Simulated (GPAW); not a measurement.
**P (puckered monolayer): sheet polarisability**

Aim: the sheet polarisability of P (puckered monolayer), with and without local fields.

Method: LDA and many-body steps on it, plane waves, in GPAW 26.7.0.

### Step 1. Starting point

The cell holds 4 atoms: 4 P. Cell: a = 4.363 Å, b = 3.278 Å, c = 13.000 Å, α = 90.0°, β = 90.0°, γ = 90.0°. Vacuum lies along c.

Structure file:

```
P
1.0
     4.36276    0.00000    0.00000
     0.00000    3.27805    0.00000
     0.00000    0.00000   13.00000
P
4
Direct
  0.08035 0.00000 0.58136
  0.41965 0.50000 0.58136
  0.58035 0.50000 0.41864
  0.91965 0.00000 0.41864
```

The structure was relaxed with LDA. The runs that relaxed it are not among those shown.

### Step 2. Empty states on the mesh, 12×16×1 mesh, 247 bands

This step: GPAW 26.7.0; DFT, LDA, plane waves, PAW.

The sums over transitions need many empty states on a uniform mesh; this step solves for them.

Input file run.py:

```python
import json
import numpy as np
from gpaw.mpi import world
from gpaw import GPAW

calc = GPAW('gs.gpw').fixed_density(kpts={'size': (12, 16, 1), 'gamma': True},
    nbands=288,
    convergence={'bands': 247},
    txt='nscf.txt')
calc.write('full.gpw', mode='all')
res = {}
kpts = calc.get_ibz_k_points()
res['kpts'] = kpts
res['eigenvalues'] = [calc.get_eigenvalues(kpt=k) for k in range(len(kpts))]
res['n_electrons'] = calc.get_number_of_electrons()

if world.rank == 0:
    with open('result.json', 'w') as f:
        json.dump(res, f, default=lambda x: x.tolist())
```

Started as:

```
> mpirun -n 4 gpaw python run.py
```

Numbers of over 12 decimals in the logs are rounded to 6 here.

The program printed:

```text
Diagonalizing LCAO Hamiltonian
Converting LCAO to pw mode
convergence criteria:
- Maximum integral of absolute [eigenst]ate change: 4e-08 eV^2 / valence electron
maximum number of iterations: 100

SCF iterations
|iter     |     time |      energy | eigst |  dens |
|iter:   1|  |             | +4.55 |       |
|iter:   2|  |             | +3.38 |       |
|iter:   3|  |             | +2.26 |       |
[...]
|iter:  15|  |             | -6.99 |       |
|iter:  16|  |             | -7.32 |       |
|iter:  17|  |             | -7.61c|       |
SCF steps: 17
  __  _  _
 | _ |_)|_||  |
 |__||  | ||/\| - 26.7.0

Input parameters:
  mode=PW(ecut=450.000000),
  convergence={'bands': 247},
  gpts=array([24, 18, 64]),
  kpts=MonkhorstPack(size=(12, 16, 1), gamma=True),
  maxiter=100,
  nbands=288,
  occupations=Occupations(name='fermi-dirac', width=0.001, fixmagmom=False),
  parallel={},
  xc=XC(name='LDA')
# Writing to full.gpw (mode='all')
  [... matrices ...]

timing:  # [seconds]
  Total: 0.321  # ━━━━━━━━━━━━━━━━━━━━━━━━━━━━━━━━━━━━━━━━━━━━━━━━━━━━━━━━━━━
```

It took 13 min on 4 MPI ranks of Arm Neoverse V1, shared host; peak memory 2.1 GiB.

This step gave:

- gap: 0.5730 eV
- k of the valence top: 0, 0.0625, 0
- k of the conduction bottom: 0, 0, 0
- least direct gap: 0.5831 eV
- k points computed: 63
- lowest point of the top converged band, above the valence top: 64.2530 eV

On this mesh the gap is 0.573 eV.

### Step 3. RPA response

The response function is computed on a frequency grid, with local fields up to the given cutoff.

This step: linear response, RPA, on LDA, plane waves, PAW.

Input file run.py:

```python
import json
import numpy as np
from gpaw.mpi import world
from gpaw.response.df import DielectricFunction

df = DielectricFunction('full.gpw',
    ecut=50,
    nbands=247,
    eta=0.2,
    frequencies={'type': 'nonlinear', 'domega0': 0.05, 'omega2': 10.0},
    intraband=False,
    truncation='2D',
    txt='df.txt')
res = {'optical': {}, 'eels': []}
for d in 'x':
    y0, y = df.get_polarizability(direction=d, xc='RPA', filename=None)
    res['optical'][d] = [y0.real, y0.imag, y.real, y.imag]
res['w'] = df.get_frequencies()
for q_c in [[0.0833333333, 0, 0], [0.25, 0, 0], [0.5, 0, 0], [0.75, 0, 0], [1.25, 0, 0]]:
    res['eels'].append(df.get_eels_spectrum(q_c=q_c, xc='RPA', filename=None))

if world.rank == 0:
    with open('result.json', 'w') as f:
        json.dump(res, f, default=lambda x: x.tolist())
```

Started as:

```
> mpirun -n 4 gpaw python run.py
```

The program printed:

```text
Using integrator: PointIntegrator
NonLinearFrequencyDescriptor(from 0.000 to 82.956 eV, 375 points)
Nonperiodic BCs:  [False False  True]
Using integrator: PointIntegrator
NonLinearFrequencyDescriptor(from 0.000 to 82.956 eV, 375 points)
Nonperiodic BCs:  [False False  True]

Calculating chi0 body with:
    Ground state adapter containing:
    Number of spins: 1
    Number of kpoints: 192
    Number of irreducible kpoints: 63
    Number of completely occupied states: 10
    Number of partially occupied states: 10
    Occupied states memory: 4.21875 M / cpu

    Linear response parametrization:
    q_c: [0.0, 0.0, 0.0]
    Number of frequency points: 375
    Planewave cutoff: 50.0
    Number of bands: 247
    Number of planewaves: 149
    Broadening (eta): 0.2
    comm.size: 4
    kncomm.size: 4
    blockcomm.size: 1

    Memory estimate of potentially large arrays:
        chi0_wGG: 127.035141 M / cpu
Integrating chi0 body.

Symmetries of q_c:
    Direct symmetries (Uq -> q): 4
    Indirect symmetries (TUq -> q): 0
In total 4 allowed symmetries.

  [... matrices ...]
63 groups of equivalent kpoints. 67.1875% reduction.

Integral kind: spectral function

Calculating chi0 optical extensions with:
    Ground state adapter containing:
    Number of spins: 1
    Number of kpoints: 192
    Number of irreducible kpoints: 63
    Number of completely occupied states: 10
    Number of partially occupied states: 10
    Occupied states memory: 4.21875 M / cpu

    Linear response parametrization:
    Number of frequency points: 375
    Planewave cutoff: 50.0
    Number of bands: 247
    Number of planewaves: 149
    Broadening (eta): 0.2
Integrating chi0 head and wings.

Symmetries of q_c:
    Direct symmetries (Uq -> q): 4
    Indirect symmetries (TUq -> q): 0
In total 4 allowed symmetries.

  [... matrices ...]
63 groups of equivalent kpoints. 67.1875% reduction.

Integral kind: spectral function wings

Calculating chi0 body with:
    Ground state adapter containing:
    Number of spins: 1
    Number of kpoints: 192
    Number of irreducible kpoints: 63
    Number of completely occupied states: 10
    Number of partially occupied states: 10
    Occupied states memory: 4.21875 M / cpu

    Linear response parametrization:
    q_c: [0.0833333333, 0.0, 0.0]
    Number of frequency points: 375
    Planewave cutoff: 50.0
    Number of bands: 247
    Number of planewaves: 145
    Broadening (eta): 0.2
    comm.size: 4
    kncomm.size: 4
    blockcomm.size: 1

    Memory estimate of potentially large arrays:
        chi0_wGG: 120.306015 M / cpu
Integrating chi0 body.

Symmetries of q_c:
    Direct symmetries (Uq -> q): 2
    Indirect symmetries (TUq -> q): 0
In total 2 allowed symmetries.

  [... matrices ...]
108 groups of equivalent kpoints. 43.75% reduction.

Integral kind: spectral function

[... 4 further calls ...]
```

Elapsed: 3.2 min, on 4 MPI ranks; peak memory 2.6 GiB.

This step gave:

```
static polarisability of the sheet (Å) : 11.13
the same without local fields          : 12.06
```

The static value is 11.13.

The Im polarisability of the sheet has structure finer than the step of the table below, so its rows give means over 1 eV, whole bins alone (the curve runs from 0 to 39.8 eV). Peaks (eV: height): xx, no local fields 0.6: 9.03, 4.4: 8.27; xx, local fields 0.6: 8.71, 3.6: 6.67.

RPA, broadening 0.2 eV. Table of Im polarisability of the sheet by photon energy; means over each step:

| photon energy (eV) | xx, no local fields (Å) | xx, local fields (Å) |
| --- | --- | --- |
| 1 | 5.12 | 5.03 |
| 2 | 2.76 | 2.61 |
| 3 | 5.55 | 4.68 |
| 4 | 8.06 | 6.51 |
| 5 | 6.27 | 4.77 |
| 6 | 4.00 | 3.37 |
| 7 | 2.79 | 2.41 |
| 8 | 2.15 | 2.02 |
| 9 | 1.32 | 1.38 |
| 10 | 0.830 | 0.987 |
| 11 | 0.541 | 0.666 |
| 12 | 0.380 | 0.466 |
| 13 | 0.292 | 0.448 |
| 14 | 0.224 | 0.416 |
| 15 | 0.171 | 0.292 |
| 16 | 0.133 | 0.221 |
| 17 | 0.103 | 0.176 |
| 18 | 0.0864 | 0.162 |
| 19 | 0.0602 | 0.146 |
| 20 | 0.0483 | 0.119 |
| 21 | 0.0422 | 0.0895 |
| 22 | 0.0370 | 0.0716 |
| 23 | 0.0315 | 0.0701 |
| 24 | 0.0237 | 0.0546 |
| 25 | 0.0191 | 0.0409 |
| 26 | 0.0172 | 0.0334 |
| 27 | 0.0162 | 0.0265 |
| 28 | 0.0154 | 0.0218 |
| 29 | 0.0140 | 0.0194 |
| 30 | 0.0122 | 0.0182 |
| 31 | 0.0108 | 0.0149 |
| 32 | 0.0102 | 0.0132 |
| 33 | 0.00985 | 0.0112 |
| 34 | 0.00872 | 0.00956 |
| 35 | 0.00823 | 0.00866 |
| 36 | 0.00755 | 0.00765 |
| 37 | 0.00708 | 0.00700 |
| 38 | 0.00663 | 0.00644 |
| 39 | 0.00618 | 0.00624 |

### Step 4. RPA response, local-field cutoff (12×16×1 mesh, 247 bands, screening to 15 eV, broadening 0.2 eV)

run.py, as its differences from that of step 3:

```diff
@@ -6,3 +6,3 @@
 df = DielectricFunction('full.gpw',
-    ecut=50,
+    ecut=15,
     nbands=247,
@@ -18,3 +18,3 @@
 res['w'] = df.get_frequencies()
-for q_c in [[0.0833333333, 0, 0], [0.25, 0, 0], [0.5, 0, 0], [0.75, 0, 0], [1.25, 0, 0]]:
+for q_c in [[0.5, 0, 0]]:
     res['eels'].append(df.get_eels_spectrum(q_c=q_c, xc='RPA', filename=None))
```

Started as:

```
> mpirun -n 4 gpaw python run.py
```

The program printed:

```text
Using integrator: PointIntegrator
NonLinearFrequencyDescriptor(from 0.000 to 82.956 eV, 375 points)
Nonperiodic BCs:  [False False  True]
Using integrator: PointIntegrator
NonLinearFrequencyDescriptor(from 0.000 to 82.956 eV, 375 points)
Nonperiodic BCs:  [False False  True]

Calculating chi0 body with:
    Ground state adapter containing:
    Number of spins: 1
    Number of kpoints: 192
    Number of irreducible kpoints: 63
    Number of completely occupied states: 10
    Number of partially occupied states: 10
    Occupied states memory: 4.21875 M / cpu

    Linear response parametrization:
    q_c: [0.0, 0.0, 0.0]
    Number of frequency points: 375
    Planewave cutoff: 15.0
    Number of bands: 247
    Number of planewaves: 25
    Broadening (eta): 0.2
    comm.size: 4
    kncomm.size: 4
    blockcomm.size: 1

    Memory estimate of potentially large arrays:
        chi0_wGG: 3.576279 M / cpu
Integrating chi0 body.

Symmetries of q_c:
    Direct symmetries (Uq -> q): 4
    Indirect symmetries (TUq -> q): 0
In total 4 allowed symmetries.

  [... matrices ...]
63 groups of equivalent kpoints. 67.1875% reduction.

Integral kind: spectral function

Calculating chi0 optical extensions with:
    Ground state adapter containing:
    Number of spins: 1
    Number of kpoints: 192
    Number of irreducible kpoints: 63
    Number of completely occupied states: 10
    Number of partially occupied states: 10
    Occupied states memory: 4.21875 M / cpu

    Linear response parametrization:
    Number of frequency points: 375
    Planewave cutoff: 15.0
    Number of bands: 247
    Number of planewaves: 25
    Broadening (eta): 0.2
Integrating chi0 head and wings.

Symmetries of q_c:
    Direct symmetries (Uq -> q): 4
    Indirect symmetries (TUq -> q): 0
In total 4 allowed symmetries.

  [... matrices ...]
63 groups of equivalent kpoints. 67.1875% reduction.

Integral kind: spectral function wings

Calculating chi0 body with:
    Ground state adapter containing:
    Number of spins: 1
    Number of kpoints: 192
    Number of irreducible kpoints: 63
    Number of completely occupied states: 10
    Number of partially occupied states: 10
    Occupied states memory: 4.21875 M / cpu

    Linear response parametrization:
    q_c: [0.5, 0.0, 0.0]
    Number of frequency points: 375
    Planewave cutoff: 15.0
    Number of bands: 247
    Number of planewaves: 14
    Broadening (eta): 0.2
    comm.size: 4
    kncomm.size: 4
    blockcomm.size: 1

    Memory estimate of potentially large arrays:
        chi0_wGG: 1.121521 M / cpu
Integrating chi0 body.

Symmetries of q_c:
    Direct symmetries (Uq -> q): 4
    Indirect symmetries (TUq -> q): 0
In total 4 allowed symmetries.

  [... matrices ...]
63 groups of equivalent kpoints. 67.1875% reduction.

Integral kind: spectral function
```

It took 61 s on 4 MPI ranks; peak memory 1.4 GiB.

This step gave:

- static polarisability of the sheet (Å): 11.92
- the same without local fields: 12.06

The static value is 11.92.

### Step 5. RPA response, fewer bands (12×16×1 mesh, 15 bands, screening to 50 eV, broadening 0.2 eV)

run.py, as its differences from that of step 4:

```diff
@@ -6,4 +6,4 @@
 df = DielectricFunction('full.gpw',
-    ecut=15,
-    nbands=247,
+    ecut=50,
+    nbands=15,
     eta=0.2,
@@ -18,3 +18,3 @@
 res['w'] = df.get_frequencies()
-for q_c in [[0.5, 0, 0]]:
+for q_c in []:
     res['eels'].append(df.get_eels_spectrum(q_c=q_c, xc='RPA', filename=None))
```

Started as:

```
> mpirun -n 4 gpaw python run.py
```

The program printed:

```text
Using integrator: PointIntegrator
NonLinearFrequencyDescriptor(from 0.000 to 21.243 eV, 227 points)
Nonperiodic BCs:  [False False  True]
Using integrator: PointIntegrator
NonLinearFrequencyDescriptor(from 0.000 to 21.243 eV, 227 points)
Nonperiodic BCs:  [False False  True]

Calculating chi0 body with:
    Ground state adapter containing:
    Number of spins: 1
    Number of kpoints: 192
    Number of irreducible kpoints: 63
    Number of completely occupied states: 10
    Number of partially occupied states: 10
    Occupied states memory: 4.21875 M / cpu

    Linear response parametrization:
    q_c: [0.0, 0.0, 0.0]
    Number of frequency points: 227
    Planewave cutoff: 50.0
    Number of bands: 15
    Number of planewaves: 149
    Broadening (eta): 0.2
    comm.size: 4
    kncomm.size: 4
    blockcomm.size: 1

    Memory estimate of potentially large arrays:
        chi0_wGG: 76.898605 M / cpu
Integrating chi0 body.

Symmetries of q_c:
    Direct symmetries (Uq -> q): 4
    Indirect symmetries (TUq -> q): 0
In total 4 allowed symmetries.

  [... matrices ...]
63 groups of equivalent kpoints. 67.1875% reduction.

Integral kind: spectral function

Calculating chi0 optical extensions with:
    Ground state adapter containing:
    Number of spins: 1
    Number of kpoints: 192
    Number of irreducible kpoints: 63
    Number of completely occupied states: 10
    Number of partially occupied states: 10
    Occupied states memory: 4.21875 M / cpu

    Linear response parametrization:
    Number of frequency points: 227
    Planewave cutoff: 50.0
    Number of bands: 15
    Number of planewaves: 149
    Broadening (eta): 0.2
Integrating chi0 head and wings.

Symmetries of q_c:
    Direct symmetries (Uq -> q): 4
    Indirect symmetries (TUq -> q): 0
In total 4 allowed symmetries.

  [... matrices ...]
63 groups of equivalent kpoints. 67.1875% reduction.

Integral kind: spectral function wings
```

Elapsed: 6.5 s, on 4 MPI ranks; peak memory 1.5 GiB; 25 s of CPU time.

Numbers from this step:

- static polarisability of the sheet (Å): 10.59
- the same without local fields: 11.45

### Step 6. RPA response, scissors (12×16×1 mesh, 247 bands, screening to 50 eV, broadening 0.2 eV)

run.py, as its differences from that of step 5:

```diff
@@ -7,3 +7,3 @@
     ecut=50,
-    nbands=15,
+    nbands=247,
     eta=0.2,
@@ -12,2 +12,3 @@
     truncation='2D',
+    eshift=1.0,
     txt='df.txt')
```

Started as:

```
> mpirun -n 4 gpaw python run.py
```

The program printed:

```text
Using integrator: PointIntegrator
NonLinearFrequencyDescriptor(from 0.000 to 82.956 eV, 375 points)
Nonperiodic BCs:  [False False  True]
Using integrator: PointIntegrator
NonLinearFrequencyDescriptor(from 0.000 to 82.956 eV, 375 points)
Nonperiodic BCs:  [False False  True]

Calculating chi0 body with:
    Ground state adapter containing:
    Number of spins: 1
    Number of kpoints: 192
    Number of irreducible kpoints: 63
    Number of completely occupied states: 10
    Number of partially occupied states: 10
    Occupied states memory: 4.21875 M / cpu

[...]
Ground state adapter containing:
    Number of spins: 1
    Number of kpoints: 192
    Number of irreducible kpoints: 63
    Number of completely occupied states: 10
    Number of partially occupied states: 10
    Occupied states memory: 4.21875 M / cpu

    Linear response parametrization:
    Number of frequency points: 375
    Planewave cutoff: 50.0
    Number of bands: 247
    Number of planewaves: 149
    Broadening (eta): 0.2
Integrating chi0 head and wings.

Symmetries of q_c:
    Direct symmetries (Uq -> q): 4
    Indirect symmetries (TUq -> q): 0
In total 4 allowed symmetries.

  [... matrices ...]
63 groups of equivalent kpoints. 67.1875% reduction.

Integral kind: spectral function wings
```

Run time: 47 s. Hardware: 4 MPI ranks; peak memory 2.5 GiB; 3.1 min of CPU time.

This step gave:

* static polarisability of the sheet (Å): 6.584
* the same without local fields: 7.175

The static value is 6.58.

### Step 7. RPA response, no empty band (12×16×1 mesh, 10 bands, screening to 30 eV, broadening 0.2 eV)

run.py, as its differences from that of step 6:

```diff
@@ -6,4 +6,4 @@
 df = DielectricFunction('full.gpw',
-    ecut=50,
-    nbands=247,
+    ecut=30,
+    nbands=10,
     eta=0.2,
@@ -12,3 +12,2 @@
     truncation='2D',
-    eshift=1.0,
     txt='df.txt')
```

Started as:

```
> mpirun -n 4 gpaw python run.py
```

The program printed:

```text
Using integrator: PointIntegrator
NonLinearFrequencyDescriptor(from 0.000 to 15.528 eV, 190 points)
Nonperiodic BCs:  [False False  True]
Using integrator: PointIntegrator
NonLinearFrequencyDescriptor(from 0.000 to 15.528 eV, 190 points)
Nonperiodic BCs:  [False False  True]

Calculating chi0 body with:
    Ground state adapter containing:
    Number of spins: 1
    Number of kpoints: 192
    Number of irreducible kpoints: 63
    Number of completely occupied states: 10
    Number of partially occupied states: 10
    Occupied states memory: 4.21875 M / cpu

[...]
Ground state adapter containing:
    Number of spins: 1
    Number of kpoints: 192
    Number of irreducible kpoints: 63
    Number of completely occupied states: 10
    Number of partially occupied states: 10
    Occupied states memory: 4.21875 M / cpu

    Linear response parametrization:
    Number of frequency points: 190
    Planewave cutoff: 30.0
    Number of bands: 10
    Number of planewaves: 75
    Broadening (eta): 0.2
Integrating chi0 head and wings.

Symmetries of q_c:
    Direct symmetries (Uq -> q): 4
    Indirect symmetries (TUq -> q): 0
In total 4 allowed symmetries.

  [... matrices ...]
63 groups of equivalent kpoints. 67.1875% reduction.

Integral kind: spectral function wings
```

Elapsed: 4.4 s, on 4 MPI ranks; peak memory 0.99 GiB.

Numbers from this step:

```
static polarisability of the sheet (Å) : 0
the same without local fields          : 0
```

The run ended normally, though the input holds a fault or crude settings.

The fault put into this input: no empty band.

### Step 8. The runs together

Times are wall times on 4 MPI ranks of Arm Neoverse V1, shared host, good to a factor of about two.

The polarisability of a sheet is α = (ε − 1) L / 4π, with L the height of the cell, and does not depend on L.

| run | static polarisability (Å) | without local fields | time |
| --- | --- | --- | --- |
| RPA response | 11.13 | 12.06 | 3.2 min |
| RPA response, local-field cutoff (12×16×1 mesh, 247 bands, screening to 15 eV, broadening 0.2 eV) | 11.92 | 12.06 | 61 s |
| RPA response, fewer bands (12×16×1 mesh, 15 bands, screening to 50 eV, broadening 0.2 eV) | 10.59 | 11.45 | 6.5 s |
| RPA response, scissors (12×16×1 mesh, 247 bands, screening to 50 eV, broadening 0.2 eV) | 6.58 | 7.18 | 47 s |

### Step 9. Summary of results

```json
{"RPA response": "static polarisability (Å) 11.13", "RPA response, local-field cutoff (12×16×1 mesh, 247 bands, screening to 15 eV, broadening 0.2 eV)": "static polarisability (Å) 11.92", "RPA response, fewer bands (12×16×1 mesh, 15 bands, screening to 50 eV, broadening 0.2 eV)": "static polarisability (Å) 10.59", "RPA response, scissors (12×16×1 mesh, 247 bands, screening to 50 eV, broadening 0.2 eV)": "static polarisability (Å) 6.58"}
```

**Reading.** In the optical limit the electronic static polarisability (Å) is 11.13, against 12.06 without local fields. RPA response, local-field cutoff (12×16×1 mesh, 247 bands, screening to 15 eV, broadening 0.2 eV): static polarisability (Å) = 11.92. RPA response, fewer bands (12×16×1 mesh, 15 bands, screening to 50 eV, broadening 0.2 eV): static polarisability (Å) = 10.59. RPA response, scissors (12×16×1 mesh, 247 bands, screening to 50 eV, broadening 0.2 eV): static polarisability (Å) = 6.58. ε(0) converges slowly with a Γ-centred mesh, and this one is not shown settled. Unless a shift is named, the levels are those of the density functional, and only a kernel with a long-range part can bind an exciton.

[Paths, hosts, dates, memory and timing lines, banners, echoed tables and standing remarks are left out of the program output.]

[Logs are printed without paths, hosts, clocks, repeated set-up lines and the standing remarks that a program may print on its own settings, such as how far it seeks lower states.]

[Runs of the session that timed out or met a known fault of the program may be left out.]

[Hosts, paths, dates, database ids (printed as entryN), source tags and the programs' standing remarks are cut or masked in the printed files.]
